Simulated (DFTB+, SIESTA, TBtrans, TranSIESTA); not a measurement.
# Green-function transport: CO in line between two Ag chains (relaxed at zero bias, lead layers held), part 4 of 6

Aim: how much does the transmission of CO in line between two Ag chains (relaxed at zero bias, lead layers held) hang on the level of theory, and what does each level cost? The current runs along the third cell vector; the first and last atoms are layers of the leads.

SIESTA 5.4.2, TranSIESTA 5.4.2, TBtrans 5.4.2, DFTB+ 25.1 with libNEGF and DFTB+ 25.1; PBE, numerical atomic orbitals (DZP), PseudoDojo norm-conserving files converted to PSML; other levels are named step by step (the session's first sound run).

So far, transmission at the Fermi level: step 5 (transmission at zero bias, case PBE, DZP) 0.0190; step 7 (bias 0.5 V) 0.0190. Also open channels of the lead: step 5 1.000.

### Step 9. Self-consistent junction, 0 V, case basis SZP

This step: PBE, numerical atomic orbitals (SZP), PseudoDojo norm-conserving files converted to PSML; open system by non-equilibrium Green functions (TranSIESTA 5.4.2).

Changed here: basis SZP. A smaller basis is cheaper as a rule and a larger one more complete; the conductance shows what that is worth. The electrode was run again at this level first.

File DEV.fdf:

```
SystemLabel DEV
NumberOfAtoms 12
NumberOfSpecies 3
%block ChemicalSpeciesLabel
  1 47 Ag
  2 6 C
  3 8 O
%endblock ChemicalSpeciesLabel
LatticeConstant 1.0 Ang
%block LatticeVectors
  9.000000 0.000000 0.000000
  0.000000 9.000000 0.000000
  0.000000 0.000000 28.818300
%endblock LatticeVectors
AtomicCoordinatesFormat Ang
%block AtomicCoordinatesAndAtomicSpecies
  4.500000 4.500000 1.330000 1
  4.500000 4.500000 3.990000 1
  4.500000 4.500000 6.650000 1
  4.500000 4.500000 9.198511 1
  4.500000 4.500000 11.694318 1
  4.500000 4.500000 13.684127 2
  4.500000 4.500000 14.846289 3
  4.500000 4.500000 17.143067 1
  4.500000 4.500000 19.626366 1
  4.500000 4.500000 22.168300 1
  4.500000 4.500000 24.828300 1
  4.500000 4.500000 27.488300 1
%endblock AtomicCoordinatesAndAtomicSpecies
XC.Functional GGA
XC.Authors PBE
PAO.BasisSize SZP
PAO.EnergyShift 0.01 Ry
PAO.SplitNorm 0.15
Mesh.Cutoff 300 Ry
ElectronicTemperature 300 K
Spin non-polarized
MaxSCFIterations 200
SCF.MustConverge true
SCF.DM.Tolerance 0.002
SCF.H.Tolerance 0.03 eV
TS.SCF.DM.Tolerance 0.0001
TS.SCF.H.Tolerance 2.205e-04 Ry
SCF.Mixer.Method Pulay
SCF.Mixer.Weight 0.1
SCF.Mixer.History 10
WriteMullikenPop 1
%block kgrid.MonkhorstPack
  1 0 0 0.0
  0 1 0 0.0
  0 0 6 0.0
%endblock kgrid.MonkhorstPack
%block TS.Elecs
  Left
  Right
%endblock TS.Elecs
%block TS.Elec.Left
  HS ELEC.TSHS
  DM-init bulk
  chemical-potential Left
  semi-inf-direction -A3
  electrode-position 1
  bulk true
  Eta 0.0001 eV
  Out-of-core true
  tbt.Out-of-core false
%endblock TS.Elec.Left
%block TS.Elec.Right
  HS ELEC.TSHS
  DM-init bulk
  chemical-potential Right
  semi-inf-direction +A3
  electrode-position end -1
  bulk true
  Eta 0.0001 eV
  Out-of-core true
  tbt.Out-of-core false
%endblock TS.Elec.Right
%block TS.ChemPots
  Left
  Right
%endblock TS.ChemPots
%block TS.ChemPot.Left
  mu V/2
  contour.eq
    begin
      C-Left
      T-Left
    end
%endblock TS.ChemPot.Left
%block TS.Contour.C-Left
  part circle
  from -110.0 eV + V/2 to -10 kT + V/2
  points 40
  method g-legendre
%endblock TS.Contour.C-Left
%block TS.Contour.T-Left
  part tail
  from prev to inf
  points 10
  method g-fermi
%endblock TS.Contour.T-Left
%block TS.ChemPot.Right
  mu -V/2
  contour.eq
    begin
      C-Right
      T-Right
    end
%endblock TS.ChemPot.Right
%block TS.Contour.C-Right
  part circle
  from -110.0 eV - V/2 to -10 kT - V/2
  points 40
  method g-legendre
%endblock TS.Contour.C-Right
%block TS.Contour.T-Right
  part tail
  from prev to inf
  points 10
  method g-fermi
%endblock TS.Contour.T-Right
TS.Elecs.Neglect.Principal true
TS.Contours.Eq.Pole 2.5 eV
%block TS.Contours.nEq
  neq
%endblock TS.Contours.nEq
%block TS.Contour.nEq.neq
  part line
  from -|V|/2 - 5 kT to |V|/2 + 5 kT
  delta 0.02 eV
  method mid-rule
%endblock TS.Contour.nEq.neq
SaveElectrostaticPotential true
DM.UseSaveDM true
SolutionMethod transiesta
TS.Voltage 0 eV
TS.SCF.dQ.Converge false
TS.Contours.nEq.Eta 0.005 eV
```

On the command line:

```console
> OMP_NUM_THREADS=1 mpirun -n 2 siesta DEV.fdf > szp.scf0.out
```

The log of the run:

```text
[...]
initatomlists: Number of atoms, orbitals, and projectors:     12   148   201
siesta: k-grid: Number of k-points = 4
ts: Voltage                                         =    0.0000 Volts
Attempting to read DM, EDM from TSDE file... Failed...
Attempting to read DM from file... Failed...
InitMesh: MESH = 96 x 96 x 320 = 2949120
[...]
iscf     Eharris(eV)        E_KS(eV)     FreeEng(eV)     dDmax    Ef(eV) dHmax(eV)
[...]
ts-scf:   18   -51205.778075   -51205.775991   -51205.775991  0.000189 -3.695782  0.008382
[...]
ts-q:    85.658    56.582     0.360    56.582     0.362 -0.380E-01
ts-scf:   21   -51205.774657   -51205.773733   -51205.773733  0.000082 -3.695782  0.000813
[...]
SCF Convergence by DM+H criterion
max |DM_out - DM_in|         :     0.0000818824
max |H_out - H_in|      (eV) :     0.0008128305
     Q(TS) - Q(dev)          :    -0.0379681315
SCF cycle converged after 21 iterations
Total charge                  [Q]  :    199.96203
Excess charge                [dQ]  : -3.79681E-02
siesta:         Total =  -42754.333164
siesta:         Fermi =      -3.695782
dhscf: Vacuum level (max, mean) =    0.017020   -0.152228 eV
Job completed
```

Wall time 61 s (2 MPI ranks of Intel Xeon Platinum 8259CL at 2.50GHz (Skylake/Cascade Lake), shared host); peak memory 0.78 GiB.

Numbers from this step:

* orbitals: 148
* excess charge of the open region: -0.038 e

The open region is not held to a fixed charge; it ends 0.038 electron under neutrality, which can shift levels. The largest force on an atom between the electrode layers and over 3 Å from them is 7.3 eV/Å.

### Step 10. Transmission at zero bias, case basis SZP

This step: PBE, numerical atomic orbitals (SZP), PseudoDojo norm-conserving files converted to PSML; open system by non-equilibrium Green functions (TBtrans 5.4.2).

File TBT.fdf:

```
TS.Voltage 0 eV
%block TBT.k
  1 0 0 0.0
  0 1 0 0.0
  0 0 1 0.0
%endblock TBT.k
%block TBT.Contour.line
  from -2.0125 eV to 2.0125 eV
  delta 0.025 eV
  method mid-rule
%endblock TBT.Contour.line
TBT.T.Bulk true
TBT.DOS.Gf true
TBT.T.Eig 3
TBT.Elecs.Eta 0.0001 eV
TBT.DOS.A true
TBT.Current.Orb true
%include DEV.fdf
```

On the command line:

```console
> OMP_NUM_THREADS=1 mpirun -n 2 tbtrans TBT.fdf > szp.tbt0.out
```

The log of the run:

```text
[set-up: chosen lines alone; mixer, timer, moment and ruler lines and repeats of a warning are left out throughout]
                           *  WELCOME TO TBtrans  *
reinit: Reading from file TBT.fdf
reinit: System Label: DEV
tbt: Number of transport k-points = 1
tbt: Electronic temperature (reference)             =  300.0000 K
tbt: No applied bias
tbt:           >> Electrodes <<
tbt: >> Left
tbt:   Chemical shift                               =    0.000000 eV
tbt:   Electronic temperature                       =  300.000000 K
[...]
tbt:   Chemical shift                               =    0.000000 eV
tbt:   Electronic temperature                       =  300.000000 K
tbt:   Electrode self-energy imaginary Eta          =  0.1000E-03 eV
ts:              >> TBtrans contour <<
 Left principal cell is perfect!
 Right principal cell is perfect!
Region (6): [A]-device
  [ 4 -- 9 ]
  [ 1 -- 3 ]
  [ 4 -- 5 ]
  [ 10 -- 12 ]
  [ 8 -- 9 ]
Region (3): [TRI] device region
tbt: [memory] sum of electrode and sparse: 392.094 kB
tbt: Estimated file size of DEV.TBT.nc: 2.228 MB
[...]
Currents (ensure entire Fermi function window):
Left -> Right, V [V] / I [A]:  0.00000     V /  0.00000     A
Left -> Right, V [V] / P [W]:  0.00000     V /  0.00000     W
```

Wall time 1.6 s (2 MPI ranks); peak memory 0.19 GiB.

One spin; set to 0 where a lead has no channel. The transmission by energy, zero at the Fermi level:

energy (eV), transmission and a bar:
```
   -2.000     0.0234 ############
   -1.900     0.0237 ############
   -1.800     0.0248 ############
   -1.700     0.0270 #############
   -1.600     0.0305 ###############
   -1.500     0.0358 ##################
   -1.400     0.0436 ######################
   -1.300     0.0547 ###########################
   -1.225     0.0606 ##############################
   -1.200     0.0543 ###########################
   -1.100     0.0000 
   -1.000     0.0000 
   -0.900     0.0043 ##
   -0.800     0.0126 ######
   -0.700     0.0268 #############
   -0.600     0.0450 ######################
   -0.500     0.0567 ############################
   -0.475     0.0574 ############################
   -0.400     0.0550 ###########################
   -0.300     0.0465 #######################
   -0.200     0.0380 ###################
   -0.100     0.0317 ################
    0.000     0.0273 #############
    0.100     0.0243 ############
    0.200     0.0223 ###########
    0.300     0.0209 ##########
    0.400     0.0201 ##########
    0.500     0.0197 ##########
    0.600     0.0195 ##########
    0.700     0.0196 ##########
    0.800     0.0198 ##########
    0.900     0.0202 ##########
    1.000     0.0206 ##########
    1.100     0.0212 ##########
    1.200     0.0219 ###########
    1.300     0.0226 ###########
    1.400     0.0233 ############
    1.500     0.0241 ############
    1.600     0.0250 ############
    1.700     0.0258 #############
    1.800     0.0266 #############
    1.900     0.0274 ##############
    2.000     0.0282 ##############
```

The conductance is 0.0274 G0, 44 % over that of the case PBE, DZP. At the Fermi level one eigenchannel carries it, with T = 0.027. The thermopower is positive, since T(E) falls through the Fermi level.

### Step 11. The source contact

This step: DFTB with the mio-1-1 Slater-Koster set and added files for Ag, Si, Ga or As, self-consistent charges, non-equilibrium Green functions with a Poisson solver (DFTB+ 25.1 with libNEGF).

Changed here: DFTB, mio with added files. A cheaper Hamiltonian on the same geometry shows what the approximation costs. DFTB+ wants the junction with two more principal layers on either side as contacts, as in geo.gen. Each contact's Hamiltonian, charges and Fermi level come from a bulk run of its two layers; for a wire the k-points stand on the first axis by the program's rule. The drain runs alike.

File dftb_in.hsd:

```
Geometry = GenFormat {
  <<< "geo.gen"
}
Transport {
  Device {
    AtomRange = 1 12
    FirstLayerAtoms = 1 4 10
  }
  Contact {
    Id = "source"
    AtomRange = 13 18
  }
  Contact {
    Id = "drain"
    AtomRange = 19 24
  }
  Task = ContactHamiltonian {
    ContactId = "source"
  }
}
Hamiltonian = DFTB {
  SCC = Yes
  SccTolerance = 1e-05
  MaxSccIterations = 250
  Mixer = Broyden {
    MixingParameter = 0.05
  }
  SlaterKosterFiles = Type2FileNames {
    Prefix = "skf/"
    Separator = "-"
    Suffix = ".skf"
  }
  MaxAngularMomentum {
    Ag = "d"
    C = "p"
    O = "p"
  }
  TruncateSKRange = {
    SKMaxDistance [Angstrom] = 5.8
    HardCutoff = Yes
  }
  Filling = Fermi {
    Temperature [K] = 300
  }
  KPointsAndWeights = SupercellFolding {
    24 0 0
    0 1 0
    0 0 1
    0.5 0.0 0.0
  }
}
ParserOptions {
  ParserVersion = 14
}
```

File geo.gen:

```
24 C
  Ag C O
   1 1     4.500000     4.500000     1.330000
   2 1     4.500000     4.500000     3.990000
   3 1     4.500000     4.500000     6.650000
   4 1     4.500000     4.500000     9.198511
   5 1     4.500000     4.500000    11.694318
   6 2     4.500000     4.500000    13.684127
   7 3     4.500000     4.500000    14.846289
   8 1     4.500000     4.500000    17.143067
   9 1     4.500000     4.500000    19.626366
  10 1     4.500000     4.500000    22.168300
  11 1     4.500000     4.500000    24.828300
  12 1     4.500000     4.500000    27.488300
  13 1     4.500000     4.500000    -6.650000
  14 1     4.500000     4.500000    -3.990000
  15 1     4.500000     4.500000    -1.330000
  16 1     4.500000     4.500000   -14.630000
  17 1     4.500000     4.500000   -11.970000
  18 1     4.500000     4.500000    -9.310000
  19 1     4.500000     4.500000    30.148300
  20 1     4.500000     4.500000    32.808300
  21 1     4.500000     4.500000    35.468300
  22 1     4.500000     4.500000    38.128300
  23 1     4.500000     4.500000    40.788300
  24 1     4.500000     4.500000    43.448300
```

On the command line:

```console
> OMP_NUM_THREADS=2 dftb+ > mio11.source.out
```

The log of the run:

```text
|  DFTB+ development version (commit: a23bfb2)
[...]
WARNING!
-> Artificially truncating the SK table, this is normally a bad idea!
[...]
WARNING!
-> Dipole printed for extended system : value printed is not well defined
[...]
Mode:                        Static calculation
Self consistent charges:     Yes
SCC-tolerance:                 0.100000E-04
Max. scc iterations:                    250
[...]
Electronic solver:           Relatively robust
Mixer:                       Broyden mixer
[...]
Included shells:            Ag:  s, p, d
                             C:  s, p
                             O:  s, p
[...]
***  Geometry step: 0
 iSCC Total electronic   Diff electronic      SCC error
[...]
1   -0.18724665E+02    0.00000000E+00    0.60396133E-13
Total Energy:                      -18.7246648213 H         -509.5241 eV
Extrapolated to 0K:                -18.7247844512 H         -509.5273 eV
Total Mermin free energy:          -18.7249040812 H         -509.5306 eV
[...]
shiftcont_source.bin written to file
```

This step gave:

```
Fermi energy : -4.531 eV
```

### Step 12. Transmission at zero bias, case DFTB, mio with added files

Changed here: DFTB, mio with added files. A cheaper Hamiltonian on the same geometry shows what the approximation costs. The hoppings are cut so that a layer touches its neighbours alone. The energy range is centred on the contact run's Fermi level.

dftb_in.hsd, as its differences from that of step 11:

```diff
@@ -11,2 +11,4 @@
     AtomRange = 13 18
+    Potential [eV] = 0
+    Temperature [K] = 300
   }
@@ -15,6 +17,6 @@
     AtomRange = 19 24
+    Potential [eV] = 0
+    Temperature [K] = 300
   }
-  Task = ContactHamiltonian {
-    ContactId = "source"
-  }
+  Task = UploadContacts {}
 }
@@ -44,7 +46,25 @@
   }
-  KPointsAndWeights = SupercellFolding {
-    24 0 0
-    0 1 0
-    0 0 1
-    0.5 0.0 0.0
+  Electrostatics = Poisson {
+    PoissonBox [Angstrom] = 14.00 14.00 28.82
+    MinimalGrid [Angstrom] = 0.5 0.5 0.5
+    PoissonAccuracy = 1e-6
+    SavePotential = Yes
+  }
+  Solver = GreensFunction {
+    Delta = 1e-05
+    ContourPoints = 20 20
+    LowestEnergy [eV] = -40.0
+    RealAxisStep [eV] = 0.02
+    EnclosedPoles = 3
+  }
+}
+Analysis {
+  TunnelingAndDos {
+    EnergyRange [eV] = -6.5306 -2.5306
+    EnergyStep [eV] = 0.025
+    Delta = 1e-05
+    Region {
+      Atoms = 4:9
+      Label = "channel"
+    }
   }
```

geo.gen is that of step 11.

On the command line:

```console
> OMP_NUM_THREADS=2 dftb+ > mio11.v0.out
```

The log of the run:

```text
|  DFTB+ development version (commit: a23bfb2)
[...]
WARNING!
-> Missing Fermi level - required to be set in solver block or read from a contact shift file
[...]
WARNING!
-> Missing Fermi level - required to be set in solver block or read from a contact shift file
[...]
WARNING!
-> Artificially truncating the SK table, this is normally a bad idea!
[...]
(negf_init) CONTACT INFO #1 "source"
[...]
Potential (with built-in):          0.0000000000 H            0.0000 eV
[...]
iSCC Total electronic   Diff electronic      SCC error
   17   -0.36447270E+02    0.16191239E-04    0.65146292E-04
[...]
Number of cycles executed =  3/ 60
[...]
iSCC Total electronic   Diff electronic      SCC error
   18   -0.36447278E+02   -0.21864231E-05    0.13183284E-04
[...]
Number of cycles executed =  2/ 60
[...]
iSCC Total electronic   Diff electronic      SCC error
[...]
19   -0.36447277E+02   -0.87237971E-05    0.12313226E-05
[...]
Total Energy:                      -36.2039727675 H         -985.1602 eV
[...]
CALCULATION OF COHERENT TRANSMISSION: 161 points  parallelized on 1 processes
  contacts:   1  2 current:    0.00000E+00 A
```

One spin. The transmission by energy, zero at the Fermi level:

energy (eV), transmission and a bar:
```
   -2.000    0.00000 
   -1.800    0.00000 
   -1.600    0.00000 
   -1.400    0.00000 
   -1.200    0.00000 
   -1.000    0.00000 
   -0.800    0.00844 ###########################
   -0.700    0.00939 ##############################
   -0.600    0.00905 #############################
   -0.400    0.00826 ##########################
   -0.200    0.00752 ########################
    0.000    0.00691 ######################
    0.200    0.00654 #####################
    0.400    0.00637 ####################
    0.600    0.00632 ####################
    0.800    0.00632 ####################
    1.000    0.00634 ####################
    1.200    0.00636 ####################
    1.400    0.00635 ####################
    1.600    0.00628 ####################
    1.800    0.00609 ###################
    2.000    0.00573 ##################
```

The conductance is 0.00691 G0, 0.36 times that of the case PBE, DZP. The thermopower is positive, since T(E) falls through the Fermi level.

### Step 13. Transmission and current under bias, case DFTB, mio with added files, bias 0.5 V

dftb_in.hsd, as its differences from that of step 12:

```diff
@@ -11,3 +11,3 @@
     AtomRange = 13 18
-    Potential [eV] = 0
+    Potential [eV] = -0.25
     Temperature [K] = 300
@@ -17,3 +17,3 @@
     AtomRange = 19 24
-    Potential [eV] = 0
+    Potential [eV] = 0.25
     Temperature [K] = 300
@@ -59,2 +59,3 @@
   }
+  ReadInitialCharges = Yes
 }
```

geo.gen is that of step 12.

On the command line:

```console
> OMP_NUM_THREADS=2 dftb+ > mio11.v0.5.out
```

The log of the run:

```text
|  DFTB+ development version (commit: a23bfb2)
[...]
WARNING!
-> Missing Fermi level - required to be set in solver block or read from a contact shift file
[...]
WARNING!
-> Missing Fermi level - required to be set in solver block or read from a contact shift file
[...]
WARNING!
-> Artificially truncating the SK table, this is normally a bad idea!
[...]
(negf_init) CONTACT INFO #1 "source"
[...]
Potential (with built-in):         -0.0091873311 H           -0.2500 eV
[...]
iSCC Total electronic   Diff electronic      SCC error
[...]
20   -0.36446254E+02    0.80562181E-04    0.19594015E-03
[...]
Number of cycles executed =  2/ 60
[...]
iSCC Total electronic   Diff electronic      SCC error
   21   -0.36446264E+02    0.80860041E-04    0.13380581E-03
[...]
Number of cycles executed =  3/ 60
[...]
iSCC Total electronic   Diff electronic      SCC error
[...]
22   -0.36446289E+02   -0.10232839E-04    0.94223967E-05
[...]
Total Energy:                      -36.2029850139 H         -985.1333 eV
[...]
CALCULATION OF COHERENT TRANSMISSION: 161 points  parallelized on 1 processes
  contacts:   1  2 current:   -2.87027E-07 A
```

One spin; bias 0.5 V. Transmission against energy, zero at the mean Fermi level:

energy (eV), transmission and a bar:
```
   -2.000    0.00000 
   -1.900    0.00000 
   -1.800    0.00000 
   -1.700    0.00000 
   -1.600    0.00000 
   -1.500    0.00000 
   -1.400    0.00000 
   -1.300    0.00000 
   -1.200    0.00000 
   -1.100    0.00000 
   -1.000    0.00000 
   -0.900    0.00000 
   -0.800    0.00003 
   -0.700    0.00001 
   -0.600    0.00754 #########################
   -0.500    0.00910 ##############################
   -0.400    0.00871 #############################
   -0.300    0.00824 ###########################
   -0.200    0.00788 ##########################
   -0.100    0.00759 #########################
    0.000    0.00736 ########################
    0.100    0.00716 ########################
    0.200    0.00701 #######################
    0.300    0.00691 #######################
    0.400    0.00683 #######################
    0.500    0.00679 ######################
    0.600    0.00677 ######################
    0.700    0.00676 ######################
    0.800    0.00676 ######################
    0.900    0.00677 ######################
    1.000    0.00677 ######################
    1.100    0.00678 ######################
    1.200    0.00677 ######################
    1.300    0.00676 ######################
    1.400    0.00673 ######################
    1.500    0.00669 ######################
    1.600    0.00661 ######################
    1.700    0.00651 #####################
    1.800    0.00637 #####################
    1.900    0.00618 ####################
    2.000    0.00593 ####################
```

The current is 0.287 μA for both spins, so I/V is 0.00741 G0. In DFTB+ a contact's Potential is electrostatic, so its electron level is E_F less that, and the printed current has the other sign. By hand: Landauer's sum over the window from -0.25 to 0.25 eV: T at five even points is 0.00805, 0.00766, 0.00736, 0.00712, 0.00695, Simpson's rule gives a mean of 0.00740, and I ≈ 77.48 µS × 0.00740 × 0.5 V = 0.287 μA, with sharp Fermi edges.

(Continued in part 5 of 6.)

[Logs are printed without paths, hosts, clocks, repeated set-up lines and the standing remarks that a program may print on its own settings, such as how far it seeks lower states.]

[Hosts, paths, dates, database ids (printed as entryN), source tags and the programs' standing remarks are cut or masked in the printed files.]

[The hand estimate by Mott's formula is printed only where it lies within 25 % of the full integral.]
